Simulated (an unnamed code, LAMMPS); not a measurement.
# Supercells of amorphous poly(phenylene sulfide) (as short chains C32S5H26) at 500 K (378 atoms): plane waves and support functions, part 2 of 2

Wanted: cost and convergence against size for amorphous poly(phenylene sulfide) (as short chains C32S5H26) at 500 K (378 atoms).

unnamed code; Kohn-Sham DFT, RPBE+D3(BJ), PAW (set soft_2), plane waves.

The cell: 192 C, 30 S and 156 H. The network of contacts between molecules at the start is that of the classical potential that made the cell. The density was typed from a rule of thumb and may lie off the real one at this temperature.

So far. Step 4 (Plane waves, 378 atoms): The energy lies 0.013 meV/atom below the dense-mesh reference.

### Step 5. Support functions, 378 atoms

The typed cell is solved at Γ alone, now in support functions.

This step: Kohn-Sham DFT, RPBE+D3(BJ), PAW (set soft_2), localised support functions (medium) (unnamed code).

Input file input.yaml:

```yaml
crystal:
  lattice:
    - [17.23476, 0.0, 0.0]
    - [0.0, 17.23476, 0.0]
    - [0.0, 0.0, 17.23476]
  atoms:
    [... the 378 atom lines of step 3 ...]
kpoints:
  mp_grid: { grid: [1, 1, 1] }
hamiltonian:
  xc: rpbe
  dispersion: d3bj
scf:
  occupations: { method: fixed }
  eigensolver: { kind: { support_functions: { accuracy: medium } } }
  mixing: { beta: 0.4 }
  max_iter: 150
output:
  forces: true
  eigenvalues: true
```

Started as:

```console
> dft run input.yaml --threads 6 --pin off --max-ram 102400MiB --backend cuda --events-out ev --progress --plain --runs-dir out
```

Numbers of over 12 decimals in the logs are rounded to 6 here.

The program printed:

```text
Warning: scf.eigensolver.kind.support_functions: disabling space-group detection — the functions' gradient is summed over unrotated k-points, so no spatial operation reduces the k-mesh or symmetrises the density; time reversal is kept, so that k and −k are solved as one point where they differ and the mesh holds both, and exact exchange and, on two spinor components, a DFT+U term hold to it where the run has them: [...]
settings of this run that can trade accuracy for cost: scf.eigensolver.kind.support_functions [...]
[...]
GPU FFT provider: cuFFT
GPU libraries: cuBLAS 13.8.2, cuFFT 12.4.0, cuSOLVER 12.3.4
Crystal: 378 atoms, lattice volume = 5119.361 Å³
Basis set: ecut = 420 eV, 100137 PW (Γ), exchange–correlation on 240×240×240 points (8 copies of the dense FFT grid, shifted against one another)
Bands: 663, of which v1, the nominal top of the filled ones, is band 552 counted from 1 (551 counted from 0)
Symmetry: 1 space group operations
k-points: 1
[...]
GPU buffer pool allocated for 1728000 grid points (all kernels)
[...]
SCF iter   1: F=—  HF=-78231.796497 eV  |F-HF|=—  |Δ(HF+E_count)|=         —  Δρ=1.03e-1  dr2=6.66e2  ethr=1.00e-1
[...]
SCF iter  12: F=—  HF=-78157.880778 eV  |F-HF|=—  |Δ(HF+E_count)|=   1.81e-3  Δρ=1.54e-5  dr2=2.18e-5  ethr=1.09e-8  κ⁻¹=1.0e-6(r=7)
SCF iter  13: F=-78157.882345 eV  HF=-78157.882348 eV  |F-HF|=3.36e-6  |Δ(HF+E_count)|=   1.57e-3  Δρ=7.87e-6  dr2=5.59e-6  ethr=1.97e-9
SCF 1 converged in 13 iterations: F = -78157.903592 eV  dr2 = 5.59e-6
[...]
SCF converged after 13 iterations
Stability not checked: this state was not tested for a lower state beside it, because the mixer in use, unlike msr1, does not test its closes by its own steps (another_mixer; see scf.mixing.algorithm and scf.lower_state_search)
Free energy (F): -78157.903592 eV
[...]
Internal energy: -78157.903592 eV  (E = F + TS)
E sigma→0 (E₀):  -78157.903592 eV
Fermi energy:    0.834884 eV
[...]
Σ components = -78157.903592   (vs F -78157.903592, Δ=0.00e0)
--- Forces (eV/Å), atoms counted from 1 ---
  atom   1  C      1.02422395    -0.74833391    -0.82325986
  atom   2  C      0.12320922     0.14585989    -1.03459665
  atom   3  C     -0.95860181    -1.97763885     2.99260929
  atom   4  C      0.97393004    -1.26215107    -0.32156220
[...]
atom 378  H     -0.15891129     0.16676960     0.75056710
  max |Σ_I F_I| component: 3.50e-3 eV/Å
--- Band table (eV) ---
[...]
```

Wall time 6.8 s (1 × NVIDIA H100 80GB HBM3 with 6 threads of AMD EPYC 7R13 (Zen 3), shared host); peak memory 1.7 GiB.

That memory is the host's; the program planned up to 7.2 GiB on the GPU.

The program notes that the band table was not solved further than the SCF left it and it switched symmetry off.

The energy lies 3.02 meV/atom below the dense-mesh reference, and 3.0 meV/atom below plane waves of the same size, an offset between the two bases that leaves the sampling error alike.

### Step 6. Support functions, 3024 atoms

The repeated cell is solved at Γ in support functions.

Edit input.yaml of step 5 so:

```diff
@@ -7,2 +7,3 @@
     [... the 378 atom lines of step 3 ...]
+  supercell: [2, 2, 2]
 kpoints:
@@ -15,3 +16,3 @@
   eigensolver: { kind: { support_functions: { accuracy: medium } } }
-  mixing: { beta: 0.4 }
+  mixing: { beta: 0.2 }
   max_iter: 150
@@ -19,2 +20 @@
   forces: true
-  eigenvalues: true
```

The program printed:

```text
[...]
GPU FFT provider: cuFFT
GPU libraries: cuBLAS 13.8.2, cuFFT 12.4.0, cuSOLVER 12.3.4
Crystal: 3024 atoms, lattice volume = 40954.885 Å³
Basis set: ecut = 420 eV, 800719 PW (Γ), exchange–correlation on 480×480×480 points (8 copies of the dense FFT grid, shifted against one another)
Bands: 5300, of which v1, the nominal top of the filled ones, is band 4416 counted from 1 (4415 counted from 0)
Symmetry: 1 space group operations
k-points: 1
[...]
GPU buffer pool allocated for 13824000 grid points (all kernels)
[...]
SCF iter   1: F=—  HF=-625845.412930 eV  |F-HF|=—  |Δ(HF+E_count)|=         —  Δρ=1.03e-1  dr2=5.33e3  ethr=1.00e-1
[...]
SCF iter  20: F=—  HF=-625263.164011 eV  |F-HF|=—  |Δ(HF+E_count)|=   4.64e-3  Δρ=4.92e-6  dr2=1.10e-5  ethr=1.98e-10  κ⁻¹=2.8e-5(r=7)
SCF iter  21: F=-625263.164010 eV  HF=-625263.164012 eV  |F-HF|=2.26e-6  |Δ(HF+E_count)|=   1.36e-6  Δρ=3.62e-6  dr2=5.95e-6  ethr=1.24e-10
SCF 1 converged in 21 iterations: F = -625263.280266 eV  dr2 = 5.95e-6
[...]
SCF converged after 21 iterations
[...]
Free energy (F): -625263.280266 eV
[...]
Internal energy: -625263.280266 eV  (E = F + TS)
E sigma→0 (E₀):  -625263.280266 eV
Fermi energy:    0.837892 eV
[...]
Σ components = -625263.280266   (vs F -625263.280266, Δ=0.00e0)
--- Forces (eV/Å), atoms counted from 1 ---
  atom   1  C      1.02448304    -0.74321364    -0.82324343
  atom   2  C      0.12320681     0.14451404    -1.03406058
  atom   3  C     -0.95899786    -1.97889866     2.99218329
  atom   4  C      0.97349008    -1.26070514    -0.32212848
  atom   5  C      0.97450403    -0.21306172    -0.79450399
  atom   6  C      0.41302257    -0.71005479    -0.41217198
  [... forces on the other 3018 atoms ...]
  max |Σ_I F_I| component: 1.44e-1 eV/Å
--- Band table (eV) ---
[... left out ...]
  guard bands above this table: 768 of the run's 5300 bands (output.publish_guard_bands: true publishes all)
```

Run time: 48 s. Hardware: 1 × NVIDIA H100 80GB HBM3 with 6 threads; peak memory 7.3 GiB.

That memory is the host's; the program planned up to 37.8 GiB on the GPU.

The program repeats the typed cell 2×2×2 times, 3024 atoms in all; totals in the log are those of the whole repeated cell, and force differences are taken after averaging over the copies of each atom.

The energy lies 3.04 meV/atom below the dense-mesh reference.

### Step 7. Truncated density matrix, 3024 atoms

Cutting the density matrix at a range is meant to remove the step that grows fastest with size; it needs a cell with a gap.

This step: Kohn-Sham DFT, RPBE+D3(BJ), PAW (set soft_2), localised support functions (medium), truncated density matrix (unnamed code).

input.yaml, the sections that differ from step 6:

```yaml
scf:
  occupations: { method: fixed }
  eigensolver:
    kind:
      support_functions: { accuracy: medium, density_matrix: { truncated: {} } }
    mixed_precision: true
  mixing: { beta: 0.2 }
  max_iter: 150
# crystal, kpoints, hamiltonian, output: as in step 6
```

The program printed:

```text
[...]
GPU FFT provider: cuFFT
GPU libraries: cuBLAS 13.8.2, cuFFT 12.4.0, cuSOLVER 12.3.4
Crystal: 3024 atoms, lattice volume = 40954.885 Å³
Basis set: ecut = 420 eV, 800719 PW (Γ), exchange–correlation on 480×480×480 points (8 copies of the dense FFT grid, shifted against one another)
Bands: 4539, of which v1, the nominal top of the filled ones, is band 4416 counted from 1 (4415 counted from 0)
Symmetry: 1 space group operations
k-points: 1
[...]
GPU buffer pool allocated for 13824000 grid points (all kernels)
Eigensolver: Support functions (medium, 150×150×150 points, laid for a spacing of at most 0.237286 Å, radius 3.624928 Å, up to 3.691074 Å in less dense regions, 456 sites without an atom, 3 species' potentials softened for the grid, 3 wholly corrected for its errors in the mean over positions, [...]
[...]
SCF iter   1: F=—  HF=-625854.243239 eV  |F-HF|=—  |Δ(HF+E_count)|=         —  Δρ=1.03e-1  dr2=5.35e3  ethr=1.00e-1
[...]
SCF iter  26: F=—  HF=-625263.163114 eV  |F-HF|=—  |Δ(HF+E_count)|=   3.51e-3  Δρ=3.09e-6  dr2=6.76e-6  ethr=1.73e-10  κ⁻¹=4.3e-5(r=7)
SCF iter  27: F=-625263.163032 eV  HF=-625263.163035 eV  |F-HF|=3.12e-6  |Δ(HF+E_count)|=   7.86e-5  Δρ=1.84e-6  dr2=2.60e-6  ethr=7.66e-11
WARN: states of the grid below an occupied one that the support functions miss were sought only among those that the levels near the highest filled one couple to: one that couples little to each, as a local one in a large cell, is not found (with such a state the run ended in a higher one, [...]
SCF 1 converged in 27 iterations: F = -625263.280890 eV  dr2 = 2.60e-6
[...]
SCF converged after 27 iterations
[...]
Free energy (F): -625263.280890 eV
[...]
Internal energy: -625263.280890 eV  (E = F + TS)
E sigma→0 (E₀):  -625263.280890 eV
Fermi energy:    0.837884 eV
[...]
Σ components = -625263.280890   (vs F -625263.280890, Δ=0.00e0)
--- Forces (eV/Å), atoms counted from 1 ---
  atom   1  C      1.02445715    -0.74325176    -0.82331238
  atom   2  C      0.12320354     0.14444000    -1.03397461
  atom   3  C     -0.95900879    -1.97897576     2.99223277
  atom   4  C      0.97340143    -1.26064779    -0.32209488
  atom   5  C      0.97437491    -0.21310750    -0.79455601
  atom   6  C      0.41308903    -0.71021317    -0.41197335
  [... forces on the other 3018 atoms ...]
  max |Σ_I F_I| component: 1.42e-1 eV/Å
```

It took 56 s on 1 × NVIDIA H100 80GB HBM3 with 6 threads; peak memory 7.3 GiB.

That memory is the host's; the program planned up to 47.1 GiB on the GPU.

The program repeats the typed cell 2×2×2 times, 3024 atoms in all; totals in the log are those of the whole repeated cell, and force differences are taken after averaging over the copies of each atom.

The program notes that the search for missed states was only partial.

The energy lies 3.04 meV/atom below the dense-mesh reference.

### Step 8. Cost and error against size

Differences are against the typed cell on a 2×2×2 mesh, which samples like Γ on 3024 atoms (r.m.s. force component 1.28 eV/Å, gap 2.14 eV). Every repeated cell is solved at Γ, and forces are averaged over the copies of each atom. Hardware: 1 × NVIDIA H100 80GB HBM3 with 6 threads of AMD EPYC 7R13 (Zen 3), shared host.

```tsv
atoms	repeats	basis	Δ force, r.m.s. (meV/Å)	Δ energy (meV/atom)	less plane waves of the same size (meV/atom)	gap (eV)	spread among copies (meV/Å)	SCF cycles	time	host memory (GiB)	planned on the GPU (GiB)
378	1×1×1	plane waves	0.134	-0.013	-	2.15	-	10	4.4 s	1.5	14
378	1×1×1	support functions	3.93	-3.02	-3.0	2.15	-	13	6.8 s	1.7	7.2
3024	2×2×2	support functions	3.86	-3.04	-	2.14	0.063	21	48 s	7.3	38
3024	2×2×2	truncated density matrix	3.85	-3.04	-	-	0.06	27	56 s	7.3	47
```

### Step 9. What the reference run shows

The comparisons rest on this run, so its electronic structure is set out here.

Neighbours are counted within 1.85 Å (C-C), 1.34 Å (C-H), 2.21 Å (C-S).

Length of the force by element and coordination:

```tsv
element	coordination	atoms	mean length of the force (eV/Å)	spread	least	most
C	all	192	2.50	1.32	0.164	8.40
C	3	180	2.52	1.35	0.164	8.40
C	4	12	2.12	0.689	1.23	3.31
H	all	156	1.15	0.702	0.152	3.72
S	all	30	1.11	0.642	0.194	2.51
```

Löwdin charges by element and coordination (they lack the spilled electrons, 0.039 e an atom on average):

```tsv
element	coordination	atoms	mean charge (e)	spread	least	most
C	all	192	-0.123	0.103	-0.545	0.0814
C	3	180	-0.0985	0.0426	-0.154	0.0814
C	4	12	-0.486	0.0373	-0.545	-0.428
H	all	156	0.199	0.0144	0.140	0.232
S	all	30	0.237	0.0395	0.131	0.326
```

Density of states as counts of states in windows of 1 eV (from the Fermi level), total and the larger projections:

```tsv
from (eV)	to (eV)	total	C p	H s	S p	C s
-18	-17	54.9	7.5	3.3	1.1	38.9
-17	-16	17.2	3.7	0.6	0.5	8.6
-16	-15	34.4	8.3	1.7	1.1	15.6
-15	-14	76.0	19.6	7.6	1.0	42.0
-14	-13	31.9	9.3	2.8	0.9	14.5
-13	-12	23.5	7.7	2.0	0.9	8.4
-12	-11	33.0	12.7	3.9	0.7	9.8
-11	-10	73.5	38.5	9.4	1.5	20.9
-10	-9	37.8	21.3	5.4	0.6	7.7
-9	-8	28.9	17.7	4.3	3.7	1.9
-8	-7	71.4	52.2	6.7	5.1	3.5
-7	-6	122.2	78.3	27.1	5.1	8.5
-6	-5	115.2	82.5	17.9	9.8	1.9
-5	-4	97.5	66.8	14.2	12.5	1.1
-4	-3	105.2	62.4	15.0	23.6	0.8
-3	-2	72.3	55.3	1.5	13.2	0.6
-2	-1	62.1	46.1	0.8	13.9	0.5
-1	0	43.0	13.8	0.7	27.4	0.6
0	1	2.1	0.8	0.0	1.2	0.0
1	2	0.2	0.2	0.0	0.0	0.0
2	3	64.8	54.2	1.3	2.5	1.6
3	4	67.8	48.3	4.0	4.4	2.9
4	5	78.7	17.7	13.2	14.6	8.9
```

With fixed occupations the program's Fermi level is the highest filled level; weight inside the gap is the broadening of levels at its edges.

Between -19 and -18 eV lie 2 more states.

The levels nearest the highest filled one (over half full), pooled over k-points and spins:

```tsv
level less the highest filled one (eV)	occupation
-0.0022	2
-0.0021	2
-8.0e-4	2
-5.0e-4	2
-3.0e-4	2
0	2
2.14	0
2.14	0
2.14	0
2.14	0
2.15	0
2.15	0
```

Mean Löwdin charges: C -0.12, H +0.20, S +0.24 e (they miss 1.3 % of the electrons, so they add up to more than the cell's charge). The largest share in the top eV of filled states is S p (64 % of the projected weight), and in the lowest eV of empty states C p (90 % of the projected weight).

### Step 10. Results

- free energy per atom: -206.7639 eV/atom
- pressure: 2.315 GPa
- r.m.s. force component: 1.282 eV/Å
- gap (highest filled to lowest empty level): 2.143 eV
- wall time of the 5 DFT runs: 2.4 min

**Reading.** With support functions, the time grows as the 0.9 power of the atom count between the two largest sizes, 378 and 3024 atoms (13 and 21 SCF cycles). The smaller run is short enough for fixed overheads to flatten this slope. At 3024 atoms truncation (run in mixed precision) changes the energy by -0.0002 meV/atom and takes 1.2 times the time of the full density matrix. At equal size the support functions lie 3.0 meV/atom below plane waves, likely because their grid holds more waves than 420 eV; no run tests this. At the largest size the support functions' forces differ from the reference by 0.30 % of the r.m.s. force, where they sample the same k-points. In some support-function runs the search for missed states was left out or partial.

The highest filled and lowest empty levels differ by 2.14 eV (on the run's k-points); a semilocal functional tends to put such gaps too low. It is the spacing of short capped chains, not of the long polymer. In a disordered cell it changes from sample to sample, and tail or defect levels can set it.

What to keep in mind: The force components of 1.3 eV/Å r.m.s. come partly from thermal motion and partly from the difference between the classical potential and DFT, above all in bond lengths inside molecules. The pressure of 2.3 GPa is that of one thermal frame, in which the classical model's bond lengths enter as well as the volume, without the kinetic term and with the strain of bonds inside molecules.

[Logs are printed without paths, hosts, clocks, repeated set-up lines and the standing remarks that a program may print on its own settings, such as how far it seeks lower states.]

[Hosts, paths, dates, database ids (printed as entryN), source tags and the programs' standing remarks are cut or masked in the printed files.]
